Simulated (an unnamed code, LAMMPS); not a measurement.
# 42Ga2O3-58Al2O3 (mol %) with crystalline order left by the classical run (95 atoms) in motion, part 2 of 2

How do the atoms of 42Ga2O3-58Al2O3 (mol %) with crystalline order left by the classical run (95 atoms) move, and what local order do they keep?

unnamed code; Kohn-Sham DFT, revPBE, PAW (set soft_2), plane waves.

The cell: 16 Ga, 22 Al and 57 O. The quench rate of 100 K/ps is many orders above laboratory rates. The network of bonds at the start is that of the classical potential that made the cell. Only the Γ point is sampled, in a cell whose shortest periodic width is 10 Å.

So far. Step 4 (Dynamics at 300 K): Over the second half of 304 fs the temperature averages 297 K with swings of 14 K r.m.s. The conserved energy stays within 0.037 meV/atom, peak to peak. From first frame to last O has the largest mean square displacement, 0.065 Å² at the end; the farthest move is 0.64 Å. The count of bonds goes from 202 in the first frame to 194 in the last, by one set of cutoffs: 10 pairs passed out of them and 2 came within.

**6. Single point at the last frame**

The last frame is solved again with fuller output, to read the electronic structure of a thermally displaced geometry.

input.yaml

```yaml
crystal:
  lattice:
    - [9.81985, 0.0, 0.0]
    - [0.0, 9.81985, 0.0]
    - [0.0, 0.0, 9.81985]
  atoms:
    - { symbol: Ga, position: [0.44283, 0.91846, 0.68726] }
    - { symbol: Ga, position: [0.22147, 0.7004, 0.74681] }
    - { symbol: Ga, position: [0.70423, 0.04726, 0.87761] }
    - { symbol: Ga, position: [0.18283, 0.81393, 0.03781] }
    - { symbol: Ga, position: [0.03555, 0.45521, 0.30583] }
    - { symbol: Ga, position: [0.57406, 0.98523, 0.39317] }
    - { symbol: Ga, position: [0.9644, 0.05155, 0.11374] }
    - { symbol: Ga, position: [0.28037, 0.03095, 0.22756] }
    - { symbol: Ga, position: [0.56728, 0.48246, 0.36009] }
    - { symbol: Ga, position: [0.73704, 0.5902, 0.84492] }
    - { symbol: Ga, position: [0.76416, 0.46998, 0.11197] }
    - { symbol: Ga, position: [0.77899, 0.70201, 0.36624] }
    - { symbol: Ga, position: [0.02596, 0.52887, 0.96445] }
    - { symbol: Ga, position: [0.02839, 0.23354, 0.55224] }
    - { symbol: Ga, position: [0.94058, 0.28628, 0.82351] }
    - { symbol: Ga, position: [0.93102, 0.82215, 0.83078] }
    - { symbol: Al, position: [0.13865, 0.02315, 0.80834] }
    - { symbol: Al, position: [0.71808, 0.81383, 0.62445] }
    - { symbol: Al, position: [0.61763, 0.32684, 0.86472] }
    - { symbol: Al, position: [0.68636, 0.28474, 0.6085] }
    - { symbol: Al, position: [0.15367, 0.2587, 0.01627] }
    - { symbol: Al, position: [0.37927, 0.46059, 0.92174] }
    - { symbol: Al, position: [0.05573, 0.76793, 0.29303] }
    - { symbol: Al, position: [0.89255, 0.01959, 0.43475] }
    - { symbol: Al, position: [0.34778, 0.74668, 0.42253] }
    - { symbol: Al, position: [0.96002, 0.5507, 0.59486] }
    - { symbol: Al, position: [0.15867, 0.93115, 0.54487] }
    - { symbol: Al, position: [0.58096, 0.22802, 0.16829] }
    - { symbol: Al, position: [0.4258, 0.1276, 0.9456] }
    - { symbol: Al, position: [0.27383, 0.46453, 0.60258] }
    - { symbol: Al, position: [0.31122, 0.28785, 0.24987] }
    - { symbol: Al, position: [0.52866, 0.59336, 0.63649] }
    - { symbol: Al, position: [0.48647, 0.79477, 0.19608] }
    - { symbol: Al, position: [0.29516, 0.55084, 0.16966] }
    - { symbol: Al, position: [0.76124, 0.81962, 0.10468] }
    - { symbol: Al, position: [0.35357, 0.19877, 0.55813] }
    - { symbol: Al, position: [0.4612, 0.77122, 0.93249] }
    - { symbol: Al, position: [0.78575, 0.24544, 0.35351] }
    - { symbol: O, position: [0.0924, 0.86079, 0.69885] }
    - { symbol: O, position: [0.13223, 0.3889, 0.87984] }
    - { symbol: O, position: [0.92546, 0.37764, 0.63905] }
    - { symbol: O, position: [0.59373, 0.78008, 0.05813] }
    - { symbol: O, position: [0.05306, 0.93465, 0.94534] }
    - { symbol: O, position: [0.37133, 0.6233, 0.011] }
    - { symbol: O, position: [0.84825, 0.85306, 0.4936] }
    - { symbol: O, position: [0.21347, 0.30164, 0.58364] }
    - { symbol: O, position: [0.31432, 0.83481, 0.84019] }
    - { symbol: O, position: [0.89719, 0.78001, 0.2206] }
    - { symbol: O, position: [0.43693, 0.29879, 0.87044] }
    - { symbol: O, position: [0.51313, 0.98632, 0.85979] }
    - { symbol: O, position: [0.75754, 0.30615, 0.1765] }
    - { symbol: O, position: [0.27892, 0.39658, 0.07471] }
    - { symbol: O, position: [0.8594, 0.66864, 0.69154] }
    - { symbol: O, position: [0.40598, 0.90254, 0.34883] }
    - { symbol: O, position: [0.42916, 0.51213, 0.50041] }
    - { symbol: O, position: [0.16694, 0.18596, 0.19835] }
    - { symbol: O, position: [0.29037, 0.03177, 0.63293] }
    - { symbol: O, position: [0.1368, 0.58316, 0.62376] }
    - { symbol: O, position: [0.47795, 0.37381, 0.23051] }
    - { symbol: O, position: [0.10388, 0.92605, 0.20549] }
    - { symbol: O, position: [0.35548, 0.52917, 0.75378] }
    - { symbol: O, position: [0.58637, 0.71121, 0.78619] }
    - { symbol: O, position: [0.69419, 0.58371, 0.24367] }
    - { symbol: O, position: [0.65084, 0.67581, 0.51769] }
    - { symbol: O, position: [0.61499, 0.48083, 0.97316] }
    - { symbol: O, position: [0.41926, 0.65672, 0.28159] }
    - { symbol: O, position: [0.97399, 0.20198, 0.99841] }
    - { symbol: O, position: [0.61029, 0.17508, 0.9973] }
    - { symbol: O, position: [0.09908, 0.68409, 0.90399] }
    - { symbol: O, position: [0.69706, 0.37743, 0.45152] }
    - { symbol: O, position: [0.86938, 0.07623, 0.27335] }
    - { symbol: O, position: [0.41143, 0.144, 0.12813] }
    - { symbol: O, position: [0.3551, 0.88318, 0.08239] }
    - { symbol: O, position: [0.80552, 0.15121, 0.51984] }
    - { symbol: O, position: [0.59227, 0.93928, 0.5739] }
    - { symbol: O, position: [0.86409, 0.45468, 0.9016] }
    - { symbol: O, position: [0.96645, 0.60633, 0.41557] }
    - { symbol: O, position: [0.60502, 0.15518, 0.32811] }
    [... 11 atom lines left out ...]
    - { symbol: O, position: [0.79921, 0.97662, 0.02403] }
    - { symbol: O, position: [0.83271, 0.70992, 0.96606] }
    - { symbol: O, position: [0.79128, 0.92644, 0.75671] }
    - { symbol: O, position: [0.96443, 0.30875, 0.37852] }
    - { symbol: O, position: [0.02309, 0.14107, 0.73838] }
    - { symbol: O, position: [0.65519, 0.84632, 0.27792] }
kpoints:
  mp_grid: { grid: [1, 1, 1] }
hamiltonian:
  xc: revpbe
scf:
  occupations: { method: fixed }
output:
  forces: true
  stress: true
  populations: intrinsic
  dos:
    method: { smearing: { sigma: 0.08 } }
    de: 0.1
    projected: { site_lists: { Al: [Al], Ga: [Ga], O: [O] } }
  eigenvalues: true
  write_density: true
  write_potential: true
  volumetric_format: npy
```

Started as:

```
dft run input.yaml --threads 4 --pin off --max-ram 8192MiB --backend cpu --events-out ev --progress --plain --runs-dir out
```

Run time: 17 s. Hardware: 4 threads of Arm Neoverse V2, shared host; peak memory 1.4 GiB; 64 s of CPU time.

Read from the output:

| Property | Result |
| --- | --- |
| free energy | -104952.7547 eV |
| free energy per atom | -1104.7658 eV/atom |
| SCF cycles | 10 |
| pressure | 11.19 GPa |
| r.m.s. force component | 0.7003 eV/Å |
| longest force | 3.013 eV/Å |
| Fermi energy | 7.846 eV |
| gap (highest filled to lowest empty level) | 2.695 eV |

Neighbours are counted within 2.49 Å (O-Al), 2.50 Å (O-Ga), the cutoffs taken from the dynamics.

Length of the force by element and coordination:

```
element  coordination  atoms  mean length of the force (eV/Å)  spread  least  most
     Al           all     22                             1.16   0.623  0.220  2.44
     Al             4      6                             1.61   0.624  0.591  2.44
     Al             5     11                            0.903   0.542  0.220  1.85
     Al             6      5                             1.19    0.45  0.517  1.91
     Ga           all     16                            0.872   0.437  0.364  2.15
     Ga             4      3                             1.05   0.182  0.801  1.22
     Ga             5      5                            0.903   0.655  0.364  2.15
     Ga             6      8                            0.785   0.284  0.394  1.41
      O           all     57                             1.10   0.549  0.164  3.01
      O             2      1                             1.15       0   1.15  1.15
      O             3     32                             1.18   0.643  0.164  3.01
      O             4     24                            0.996   0.382  0.386  1.78
```

Intrinsic-atomic-orbital charges by element and coordination:

```
element  coordination  atoms  mean charge (e)  spread   least    most
     Al           all     22             1.33  0.0287    1.27    1.38
     Al             4      6             1.36  0.0197    1.33    1.38
     Al             5     11             1.33  0.0166    1.30    1.36
     Al             6      5             1.29  0.0144    1.27    1.31
     Ga           all     16             1.04  0.0248   0.993    1.09
     Ga             4      3             1.03  0.0178    1.02    1.06
     Ga             5      5             1.06  0.0248    1.02    1.09
     Ga             6      8             1.04  0.0208   0.993    1.07
      O           all     57           -0.807  0.0592  -0.926  -0.671
      O             2      1           -0.918       0  -0.918  -0.918
      O             3     32           -0.818   0.058  -0.926  -0.689
      O             4     24           -0.788  0.0529  -0.877  -0.671
```

Density of states as counts of states in windows of 1 eV (from the Fermi level), total and the larger projections:

```
from (eV)  to (eV)  total   O p  Al p
      -10       -8    0.0   0.0   0.0
       -8       -7   12.8   8.5   0.5
       -7       -6   29.3  20.2   1.4
       -6       -5   36.8  27.0   2.6
       -5       -4   46.4  36.2   3.2
       -4       -3   51.8  43.2   2.9
       -3       -2   60.2  53.8   2.2
       -2       -1   69.2  64.9   1.1
       -1        0   34.6  33.2   0.3
        0        1    0.8   0.8   0.0
        1        2    0.0   0.0   0.0
        2        3    2.0   0.2   0.0
        3        4    0.0   0.0   0.0
        4        5    7.6   2.0   0.7
```

The curve was stored every 0.10 eV, coarse against its broadening of 0.08 eV, so these counts are rough.

With fixed occupations the program's Fermi level is the highest filled level; weight inside the gap is the broadening of levels at its edges.

Between -20 and -10 eV lie 274 more states.

The levels nearest the highest filled one (over half full), pooled over k-points and spins:

```
level less the highest filled one (eV)  occupation
                                -0.369           2
                                -0.308           2
                                -0.254           2
                                -0.224           2
                               -0.0452           2
                                     0           2
                                  2.69           0
                                  4.55           0
                                  4.72           0
                                  4.84           0
                                  4.98           0
                                  5.21           0
```

Valence density in the ac plane at fractional y = 0.461, with atoms of Ga and Al and O within 0.2 Å of it. It is the smooth field of the valence electrons, not physical close to the nuclei.

Ten steps, logarithmic in the rise over the least value, from '0' (0 e/Å³) to '9' (34 e/Å³), each cell a mean:
```
3321100010000013565311133322
2222210000000012454211356532
1123210000000001122101356531
0112210001110000001001234320
0001100012211000112110011100
0000000013321000244310000000
0000000012210001356520000000
0000000011110001356420001121
1000000000000000123210001222
1000000000111100001000001121
0000000001223210000000000010
0000000001244310000110000000
0000000000234311111211000000
0000000000012123322211000000
2211123210000137752110000001
6752245531000148851000000012
8972356531000124421000000013
6742234421001111110000000012
2210012210001211000011000123
3200001110001110000124311345
4200001221000000000269732356
3100012332100000001269831244
1100002332100001222234411112
2210001121100002454211111111
```
Columns run along a (9.8 Å), rows up along c (9.8 Å). Atoms in or near the plane, at fractional coordinates: Ga at (0.04, 0.31), Ga at (0.76, 0.11), Al at (0.38, 0.92), Al at (0.27, 0.60), O at (0.61, 0.97), O at (0.86, 0.90), O at (0.23, 0.31), O at (0.65, 0.71).

Electrostatic potential energy in the ac plane at fractional y = 0.461, with atoms of Ga and Al and O within 0.2 Å of it. With pseudopotentials it is smooth inside the atoms' cores, unlike the true potential.

Values in eV, 13 rows by 16 columns, each cell a mean:
```
-11  -3   9  11   4  -5  -2  -4   7 -19 -19   8   9 -10 -10  -1
  4   6   6  12   5  -5  -4  -2   9   8   7   8   7 -19 -18   6
 12  13  13  13  11   4   5  10  11  10   4   9  10  10  11  12
 12  13  12   8   5   3   8  12  11  -5 -25  -4  13  13  12  11
  7  11   9  -4  -3  -5   7  10  10   5  -6   7  13  12   7   3
  5  10   7  -5  -3  -5   3   7  11  11  13  14  13  12   6   0
  9  10  10   7   3   7  -7  -8   8   8  11  13  14  13  11   8
  1   4  10  11  12  13  11   6  -9 -11   0  11  13  13  12   8
-13 -12  -1 -21 -12  12  12   4 -12 -13  -5  10  13  13  10  -6
-12 -10   3 -10  -6   8  10  10   3   1   7  10  10  11  10  -3
 -3   7  10   8   0   1   9  12  13  12   8  -3  -8   0   2 -17
  1  11  11   9  -3   3  10  13  14  13   6 -12 -12  -9   0 -17
 -2   3  10  11   4   3   2   8  12  -4  -7  -1  -5   2   9   5
```
Columns run along a (9.8 Å; values clipped at the 3rd and 97th percentile), rows up along c (9.8 Å). Atoms in or near the plane, at fractional coordinates: Ga at (0.04, 0.31), Ga at (0.76, 0.11), Al at (0.38, 0.92), Al at (0.27, 0.60), O at (0.61, 0.97), O at (0.86, 0.90), O at (0.23, 0.31), O at (0.65, 0.71).

Mean intrinsic-atomic-orbital charges: Al +1.33, Ga +1.04, O -0.81 e.

A closer look about O51, which bears the longest force: 8 atoms, nearest first, numbered in the order of the input, with positions taken from that point.

```
atom      x      y      z  distance (Å)  bonds  intrinsic-atomic-orbital charge (e)     Fx     Fy  Fz (eV/Å)
 O51   0.00   0.00   0.00          0.00      3                                -0.81  -1.49  -2.20       1.43
Ga11   0.07   1.61  -0.63          1.73      5                                 1.05   0.73   1.31      -1.54
Al38   0.28  -0.60   1.74          1.86      6                                 1.29   0.46  -0.35      -1.20
Al28  -1.73  -0.77  -0.08          1.90      5                                 1.34   0.06   0.03      -0.21
 O78  -1.50  -1.48   1.49          2.58      3                                -0.80   1.03  -1.09       0.55
 O68  -1.45  -1.29  -1.76          2.62      4                                -0.85   0.43   0.87      -0.70
 O71   1.10  -2.26   0.95          2.68      3                                -0.83  -0.65   0.55      -0.22
 O82   2.00   1.82  -0.34          2.72      3                                -0.69   0.17   0.47      -1.01
```

The column of bonds counts only the pairs O-Al within 2.49 Å, O-Ga within 2.50 Å; other neighbours, such as metal atoms beside each other in a compound, aren't counted, and periodic images can show an atom twice.

**7. Results**

```
mean temperature, second half                                : 297 K
temperature swing, second half                               : 13.99 K
slope of the conserved energy against time, by least squares : 0.0364 meV/atom/ps
free energy per atom                                         : -1104.7658 eV/atom
pressure                                                     : 11.19 GPa
r.m.s. force component                                       : 0.7003 eV/Å
gap (highest filled to lowest empty level)             : 2.695 eV
wall time of the 3 DFT runs                                  : 24 min
```

In words: Over the second half of 304 fs the temperature averages 297 K with swings of 14 K r.m.s. The conserved energy stays within 0.037 meV/atom, peak to peak. The count of bonds goes from 202 in the first frame to 194 in the last, by one set of cutoffs: 10 pairs passed out of them and 2 came within. The run spans 0.30 ps, too short for its means to be equilibrium values. By these cutoffs 50 % of Al atoms have 5, 50 % of Ga atoms have 6 and 56 % of O atoms have 3 bonded neighbours. 2 % of the oxygens bridge two formers (Al and Ga) and 0 % are non-bridging; 56 % join three; 42 % join four. The highest filled and lowest empty levels differ by 2.69 eV (at Γ alone); a semilocal functional tends to put such gaps too low. In a disordered cell it changes from sample to sample, and tail or defect levels can set it.

Caveats: The network of bonds at the start is that of the classical potential that made the cell; in DFT 10 of its 202 bonded pairs passed out of the cutoffs and 2 came within them. The stress is far from hydrostatic: its diagonal is 9.3, 11.8, 12.5 GPa, compression counted positive. The pressure of 11 GPa is that of one thermal frame at a volume set beforehand, without the kinetic term.

[Logs are printed without paths, hosts, clocks, repeated set-up lines and the standing remarks that a program may print on its own settings, such as how far it seeks lower states.]

[Hosts, paths, dates, database ids (printed as entryN), source tags and the programs' standing remarks are cut or masked in the printed files.]
